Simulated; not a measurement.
**Ta(100) + 1 ML H (top) / vacuum / Ta(100) under bias**

Wanted: I(V), the biased transmission and the potential profile of Ta(100) + 1 ML H (top) / vacuum / Ta(100).

Main program and level: unnamed code; plane-wave DFT, PBE, PAW files; relaxation of a short slab with its outermost layers held, in the first sound run; inputs show where later runs differ.

## 1. Starting point

The cell holds 9 atoms: 8 Ta and 1 H. Its edges and angles: a = 3.303 Å, b = 3.303 Å, c = 31.738 Å, α = 90.0°, β = 90.0°, γ = 90.0°. It derives from Ta. Vacuum lies along c.

## 2. Relaxing the junction's middle

The distances at the junction aren't known in advance. A short slab of four layers a side finds them cheaply; its lowest layers are held, and so are the top ones, which fixes the distance between the electrodes.

input.yaml reads:

```yaml
crystal:
  lattice:
    - [3.30256, 0.0, 0.0]
    - [0.0, 3.30256, 0.0]
    - [0.0, 0.0, 31.7377304288]
  atoms:
    - { symbol: Ta, position: [0.5, 0.5, 0.1890494348] }
    - { symbol: Ta, position: [0.0, 0.0, 0.2410783599] }
    - { symbol: Ta, position: [0.5, 0.5, 0.2931072851] }
    - { symbol: Ta, position: [0.0, 0.0, 0.3451362102] }
    - { symbol: H, position: [0.0, 0.0, 0.4027978767] }
    - { symbol: Ta, position: [0.0, 0.0, 0.5603390724] }
    - { symbol: Ta, position: [0.5, 0.5, 0.6123679975] }
    - { symbol: Ta, position: [0.0, 0.0, 0.6643969226] }
    - { symbol: Ta, position: [0.5, 0.5, 0.7164258478] }
kpoints:
  mp_grid: { grid: [8, 8, 1] }
hamiltonian:
  xc: pbe
scf:
  occupations: { method: fermi_dirac, width: 0.1 }
relax:
  f_tol: 0.03
  max_steps: 80
  constraints: [{ sites: [0, 1, 8, 7] }]
output:
  write_potential: true
  write_density: true
  volumetric_format: npy
```

Command:

```sh
dft run input.yaml --threads 4 --pin off --max-ram 15360MiB --backend cpu --events-out ev --progress --plain --runs-dir out
```

Numbers of over 12 decimals in the logs are rounded to 6 here.

Output:

```text
Engine: dft, aarch64-unknown-linux-gnu
Pseudopotentials: kind: paw
Pseudopotential: Ta, paw, valence charge 13, recommended cutoff 420 eV (normal), Ta.paw
Pseudopotential: H, paw, valence charge 1, recommended cutoff 420 eV (normal), H.paw
Functional definition: PBE
  parameter kappa = 0.804
  parameter beta = 0.066725
  exchange = pbe_x(kappa = kappa, mu = beta*pi^2/3)
  correlation = pbe_c(beta = beta)
Crystal: 9 atoms, lattice volume = 346.160 Å³
Basis set: ecut = 420 eV, 6859 PW (Γ), exchange–correlation on 48×48×432 points (8 copies of the dense FFT grid, shifted against one another)
Bands: 63, of which v1, the nominal top of the filled ones, is band 53 counted from 1 (52 counted from 0)
Symmetry: 8 space group operations
Space group: P4mm (ITA 99), of the structure as read, at distance tolerance 7.0e-5 Å
k-points: 15 of 64
Non-local potential: Ta, projectors of the file, l = 0: 3, l = 1: 2, l = 2: 2, l = 3: 1
Non-local potential: H, projectors of the file, l = 0: 2, l = 1: 1
PAW form: soft (Blöchl's): semilocal exchange-correlation on the pseudo side does not see the compensation charge
PAW one-centre angular grid: Ta, 590 points (default); XC on 64 Gauss nodes
PAW one-centre angular grid: H, 110 points (default); XC on 64 Gauss nodes
Initial density: superposition of atomic densities (neutral atoms: chi_scale 0, normalization atom), corrected by the library's trained network
Initial wavefunctions: pseudopotential atomic-orbital guess
Functional: x = pbe(κ = 0.804, μ = 0.219515), c = pbe(β = 0.066725)
SCF iter   1: F=—  HF=-79468.611055 eV  |F-HF|=—  |Δ(HF+E_count)|=         —  Δρ=3.16e-2  dr2=4.04e2  ethr=1.77e-3  ⟨swp⟩=9.3  Hψ=4487  notcnv=0
preconditioner: auto → LDOS  [metal: Δε(μ)=0.021 eV  Ē_g=3.389 eV  σ=0.100 eV  W_gap=0.05  n_scr=66 (ndim 8)  ℏωp=12.8 eV  f_vac=0.428  D(μ)=13.22/eV (n_scr^D=102)  β→1.0]
SCF iter   2: F=—  HF=-79466.567013 eV  |F-HF|=—  |Δ(HF+E_count)|=    2.04e0  Δρ=1.02e-2  dr2=6.74e0  ethr=1.77e-3  ⟨swp⟩=4.5  Hψ=1748  notcnv=0  defer=1
SCF iter   3: F=—  HF=-79466.452681 eV  |F-HF|=—  |Δ(HF+E_count)|=   1.14e-1  Δρ=6.60e-3  dr2=1.12e0  ethr=1.77e-3  ⟨swp⟩=4.3  Hψ=1692  notcnv=0  defer=1
SCF iter   4: F=—  HF=-79466.379438 eV  |F-HF|=—  |Δ(HF+E_count)|=   7.32e-2  Δρ=1.34e-3  dr2=4.14e-2  ethr=1.07e-3  ⟨swp⟩=2.7  Hψ=1226  notcnv=0
SCF iter   5: F=—  HF=-79466.378730 eV  |F-HF|=—  |Δ(HF+E_count)|=   7.08e-4  Δρ=3.04e-4  dr2=2.44e-3  ethr=3.95e-5  ⟨swp⟩=2.1  Hψ=1180  notcnv=0
SCF iter   6: F=—  HF=-79466.379052 eV  |F-HF|=—  |Δ(HF+E_count)|=   3.22e-4  Δρ=9.56e-5  dr2=8.03e-5  ethr=2.32e-6  ⟨swp⟩=2.3  Hψ=1470  notcnv=0
SCF iter   7: F=-79466.379051 eV  HF=-79466.379059 eV  |F-HF|=7.99e-6  |Δ(HF+E_count)|=   6.67e-6  Δρ=3.31e-5  dr2=1.37e-5  ethr=2.14e-8  ⟨swp⟩=15.8  Hψ=10793  notcnv=0
SCF 1 converged in 7 iterations: F = -79466.379051 eV  dr2 = 1.37e-5
  greatest PAW one-centre occupation: 0.999 electrons in one spin orbital (limit 2), on the Ta atom at site 2 (counted from 0), in its partial waves of l = 0
relax step   1: F+E_penalty+E_count = -79466.37905099 eV  Δ(F+E_penalty+E_count) = +0.000e0 eV  max|allowed force component| = 8.170e-1 eV/Å  Δτ_max = 0.0000 Å  (7 SCF iters, dr2 threshold 2.25e-5 eV, accepted)
Initial density: handed on by an earlier stage of this run
Initial wavefunctions: those handed on with the density
iter 1 solved again at ethr=3.08e-3 eV; its pass at ethr=3.10e-3 eV (dr2=3.24e0 eV) is discarded
SCF iter   1: F=—  HF=-79466.529321 eV  |F-HF|=—  |Δ(HF+E_count)|=         —  Δρ=1.02e-2  dr2=3.43e0  ethr=3.08e-3  ⟨swp⟩=1.1  Hψ=3369  notcnv=0
preconditioner: auto → LDOS  [metal: Δε(μ)=0.013 eV  Ē_g=3.266 eV  σ=0.100 eV  W_gap=0.03  n_scr=66 (ndim 8)  ℏωp=12.8 eV  f_vac=0.435  D(μ)=9.27/eV (n_scr^D=66)  β→1.0]
SCF iter   2: F=—  HF=-79466.408069 eV  |F-HF|=—  |Δ(HF+E_count)|=   1.21e-1  Δρ=4.15e-3  dr2=1.62e-1  ethr=3.08e-3  ⟨swp⟩=3.0  Hψ=1367  notcnv=0
SCF iter   3: F=—  HF=-79466.396336 eV  |F-HF|=—  |Δ(HF+E_count)|=   1.17e-2  Δρ=1.68e-3  dr2=3.68e-2  ethr=1.54e-4  ⟨swp⟩=2.8  Hψ=1857  notcnv=0
SCF iter   4: F=—  HF=-79466.392625 eV  |F-HF|=—  |Δ(HF+E_count)|=   3.71e-3  Δρ=6.53e-4  dr2=5.60e-3  ethr=3.50e-5  ⟨swp⟩=2.0  Hψ=1236  notcnv=0
SCF iter   5: F=—  HF=-79466.392089 eV  |F-HF|=—  |Δ(HF+E_count)|=   5.37e-4  Δρ=1.44e-4  dr2=3.79e-4  ethr=5.33e-6  ⟨swp⟩=2.0  Hψ=1218  notcnv=0
SCF iter   6: F=-79466.392055 eV  HF=-79466.392067 eV  |F-HF|=1.20e-5  |Δ(HF+E_count)|=   2.21e-5  Δρ=3.32e-5  dr2=1.46e-5  ethr=3.97e-8  ⟨swp⟩=13.3  Hψ=10066  notcnv=0
SCF 2 converged in 6 iterations: F = -79466.392055 eV  dr2 = 1.46e-5
  greatest PAW one-centre occupation: 1.000 electrons in one spin orbital (limit 2), on the Ta atom at site 6 (counted from 0), in its partial waves of l = 0
relax step   2: F+E_penalty+E_count = -79466.39205473 eV  Δ(F+E_penalty+E_count) = -1.300e-2 eV  max|allowed force component| = 9.137e-1 eV/Å  Δτ_max = 0.1964 Å  (6 SCF iters, dr2 threshold 4.17e-5 eV, accepted)
iter 1 solved again at ethr=1.20e-3 eV; its pass at ethr=3.10e-3 eV (dr2=1.26e0 eV) is discarded
SCF iter   1: F=—  HF=-79466.479266 eV  |F-HF|=—  |Δ(HF+E_count)|=         —  Δρ=5.26e-3  dr2=1.18e0  ethr=1.20e-3  ⟨swp⟩=1.9  Hψ=2891  notcnv=0  defer=1
preconditioner: auto → LDOS  [metal: Δε(μ)=0.025 eV  Ē_g=3.226 eV  σ=0.100 eV  W_gap=0.06  n_scr=66 (ndim 8)  ℏωp=12.8 eV  f_vac=0.432  D(μ)=9.16/eV (n_scr^D=66)  β→1.0]
SCF iter   2: F=—  HF=-79466.448712 eV  |F-HF|=—  |Δ(HF+E_count)|=   3.06e-2  Δρ=2.58e-3  dr2=8.14e-2  ethr=1.13e-3  ⟨swp⟩=2.6  Hψ=1324  notcnv=0
SCF iter   3: F=—  HF=-79466.440264 eV  |F-HF|=—  |Δ(HF+E_count)|=   8.45e-3  Δρ=6.43e-4  dr2=6.61e-3  ethr=7.76e-5  ⟨swp⟩=2.3  Hψ=1601  notcnv=0
SCF iter   4: F=—  HF=-79466.439839 eV  |F-HF|=—  |Δ(HF+E_count)|=   4.25e-4  Δρ=1.09e-4  dr2=2.21e-4  ethr=6.29e-6  ⟨swp⟩=2.5  Hψ=1322  notcnv=0
SCF iter   5: F=-79466.439830 eV  HF=-79466.439838 eV  |F-HF|=8.21e-6  |Δ(HF+E_count)|=   1.05e-6  Δρ=3.46e-5  dr2=1.38e-5  ethr=4.97e-8  ⟨swp⟩=13.1  Hψ=9868  notcnv=0
SCF 3 converged in 5 iterations: F = -79466.439830 eV  dr2 = 1.38e-5
relax step   3: F+E_penalty+E_count = -79466.43982982 eV  Δ(F+E_penalty+E_count) = -4.778e-2 eV  max|allowed force component| = 8.870e-2 eV/Å  Δτ_max = 0.0780 Å  (5 SCF iters, dr2 threshold 5.22e-5 eV, accepted)
SCF iter   1: F=—  HF=-79466.440278 eV  |F-HF|=—  |Δ(HF+E_count)|=         —  Δρ=4.66e-4  dr2=7.16e-3  ethr=9.33e-5  ⟨swp⟩=1.8  Hψ=1253  notcnv=0
preconditioner: auto → LDOS  [metal: Δε(μ)=0.041 eV  Ē_g=3.229 eV  σ=0.100 eV  W_gap=0.10  n_scr=66 (ndim 8)  ℏωp=12.8 eV  f_vac=0.432  D(μ)=9.28/eV (n_scr^D=66)  β→1.0]
SCF iter   2: F=—  HF=-79466.440078 eV  |F-HF|=—  |Δ(HF+E_count)|=   2.00e-4  Δρ=2.10e-4  dr2=4.06e-4  ethr=6.82e-6  ⟨swp⟩=2.0  Hψ=1298  notcnv=0
SCF iter   3: F=—  HF=-79466.440038 eV  |F-HF|=—  |Δ(HF+E_count)|=   3.96e-5  Δρ=6.02e-5  dr2=4.57e-5  ethr=3.86e-7  ⟨swp⟩=2.5  Hψ=1615  notcnv=0
SCF iter   4: F=—  HF=-79466.440348 eV  |F-HF|=—  |Δ(HF+E_count)|=   3.09e-4  Δρ=9.85e-6  dr2=1.77e-6  ethr=4.35e-8  ⟨swp⟩=2.4  Hψ=1614  notcnv=0
SCF iter   5: F=-79466.440348 eV  HF=-79466.440348 eV  |F-HF|=5.81e-8  |Δ(HF+E_count)|=   3.68e-8  Δρ=2.79e-6  dr2=8.71e-8  ethr=9.52e-11  ⟨swp⟩=11.2  Hψ=8282  notcnv=0
SCF 4 converged in 5 iterations: F = -79466.440348 eV  dr2 = 8.71e-8
relax step   4: F+E_penalty+E_count = -79466.44034757 eV  Δ(F+E_penalty+E_count) = -5.178e-4 eV  max|allowed force component| = 8.012e-3 eV/Å  Δτ_max = 0.0072 Å  (5 SCF iters, accepted)
NSCF: frozen V_eff on 15 k-points
the band table was solved once a step of the walk had ended and its energy, with any forces and stress, was formed, with the checks that follow a solve (4528 applications of the Hamiltonian). They found nothing against the state; the energy, forces and stress were not computed again (output.eigenvalues in the input reference)
WARN: The output density's exchange-correlation potential varies sharply where the density is thin. Do not read a vacuum level from v_tot or v_xc, or from such a field of the output density. On a cell that repeats whose density bears no net charge and no dipole along the vacuum's axis use v_es (v_loc + v_h of the components); under efield.dipole_correction with no amplitude use v_es + v_field, which holds any externa [...]
SCF converged after 5 iterations
Free energy (F): -79466.440348 eV
Harris-Foulkes:  -79466.440348 eV  (|F-HF|=5.81e-8)
Internal energy: -79466.126823 eV  (E = F + TS)
E sigma→0 (E₀):  -79466.283585 eV
Entropy (-TS):   -0.313525 eV (-34.836 meV/atom)
Fermi energy:    5.747205 eV
--- Per-component energies (eV) ---
  E_band       = -2216.458073
  E_kinetic    = 2919.395224
  E_local      = -70608.167412  (includes V_loc(G=0)·N_el)
  E_nonlocal   = 117.624836
  E_hartree    = 33941.016009
  E_xc         = -1744.481386
  E_vxc        = -1627.521855  (∫ρ·V_xc dr)
  E_paw        = -67170.568810  (= ΣΔE_a)
  E_vpaw       = -899.834355  (= ΣTr[D̂ρ^β])
  E_aug_tail   = 0.000008  (compensation charges beyond the density's cutoff)
  E_ewald      = 23079.054707
  E_smearing   = -0.313525  (= −TS)
  E_closure    = -0.000000  (closes the sum)
  Σ components = -79466.440348   (vs F -79466.440348, Δ=0.00e0)
--- Forces (eV/Å), atoms counted from 1 ---
  atom   1  Ta     0.00000000     0.00000000     0.85800959
  atom   2  Ta    -0.00000000     0.00000000    -0.82914213
  atom   3  Ta     0.00000000    -0.00000000     0.00168904
  atom   4  Ta     0.00000000    -0.00000000     0.00801165
  atom   5  H     -0.00000000     0.00000000    -0.00407381
  atom   6  Ta     0.00000000     0.00000000     0.00619091
  atom   7  Ta    -0.00000000    -0.00000000    -0.00713229
  atom   8  Ta     0.00000000     0.00000000     0.64485029
  atom   9  Ta    -0.00000000     0.00000000    -0.67854415
  max |Σ_I F_I| component: 1.41e-4 eV/Å
--- Band table (eV; the first three rows and the last of 15) ---
  k-point 0: bands = [... 49 lower, 5.9365, 6.1094, 6.1094, 6.1461, 6.1461, 6.3195, 6.3578, 6.3578, ... 6 higher]
  k-point 1: bands = [... 49 lower, 5.6102, 5.7982, 5.8409, 5.8438, 5.9301, 6.4221, 6.4285, 6.4883, ... 6 higher]
  k-point 2: bands = [... 49 lower, 5.1375, 5.2732, 5.4145, 5.7003, 5.9002, 6.3450, 6.3530, 6.5275, ... 6 higher]
  k-point 14: bands = [... 49 lower, 5.1100, 5.1100, 5.2793, 5.2793, 7.5229, 7.5229, 7.6796, 7.6796, ... 6 higher]
--- Relaxed structure (4 steps of the walk, 4 accepted, 0 SCFs on fresh bases) ---
  F+E_penalty+E_count = -79466.44034757 eV   max|allowed force component| = 8.012e-3 eV/Å
  atoms:
    - { symbol: Ta, position: [0.500000, 0.500000, 0.1890494348] }
    - { symbol: Ta, position: [0.0, 0.0, 0.2410783599] }
    - { symbol: Ta, position: [0.500000, 0.500000, 0.293460] }
    - { symbol: Ta, position: [9.148997732021137e-19, 0, 0.345626] }
    - { symbol: H, position: [0, 0.0, 0.402803] }
    - { symbol: Ta, position: [7.389910883526973e-18, 0, 0.564297] }
    - { symbol: Ta, position: [0.500000, 0.500000, 0.611929] }
    - { symbol: Ta, position: [0.0, 0.0, 0.6643969226] }
    - { symbol: Ta, position: [0.500000, 0.500000, 0.7164258478] }
```

It took 34 s on 4 threads of Arm Neoverse V1, shared host; peak memory 0.83 GiB.

Relaxation path:

```csv
step,energy less that of the first step (eV),largest force component (eV/Å)
1,0.0000,0.8170
2,-0.0130,0.9137
3,-0.0608,0.0887
4,-0.0613,0.0080
```

The run keeps the 8 symmetry operations that it works with, so distortions that break them were not tested.

The atoms that moved most (Å):

```csv
atom,dx,dy,dz,length
Ta6,0.000,0.000,0.126,0.126
Ta4,0.000,0.000,0.016,0.016
Ta7,0.000,0.000,-0.014,0.014
Ta3,0.000,0.000,0.011,0.011
```

This step gave:

- free energy: -79466.4403 eV
- energy at zero smearing: -79466.2836 eV
- Fermi energy: 5.747 eV

The largest force component on a free atom ends at 0.0080 eV/Å, under the tolerance of 0.03, after 4 steps.

(Part 1 of 2 ends here.)

[Logs are printed without paths, hosts, clocks, repeated set-up lines and the standing remarks that a program may print on its own settings, such as how far it seeks lower states.]

[Hosts, paths, dates, database ids (printed as entryN), source tags and the programs' standing remarks are cut or masked in the printed files.]
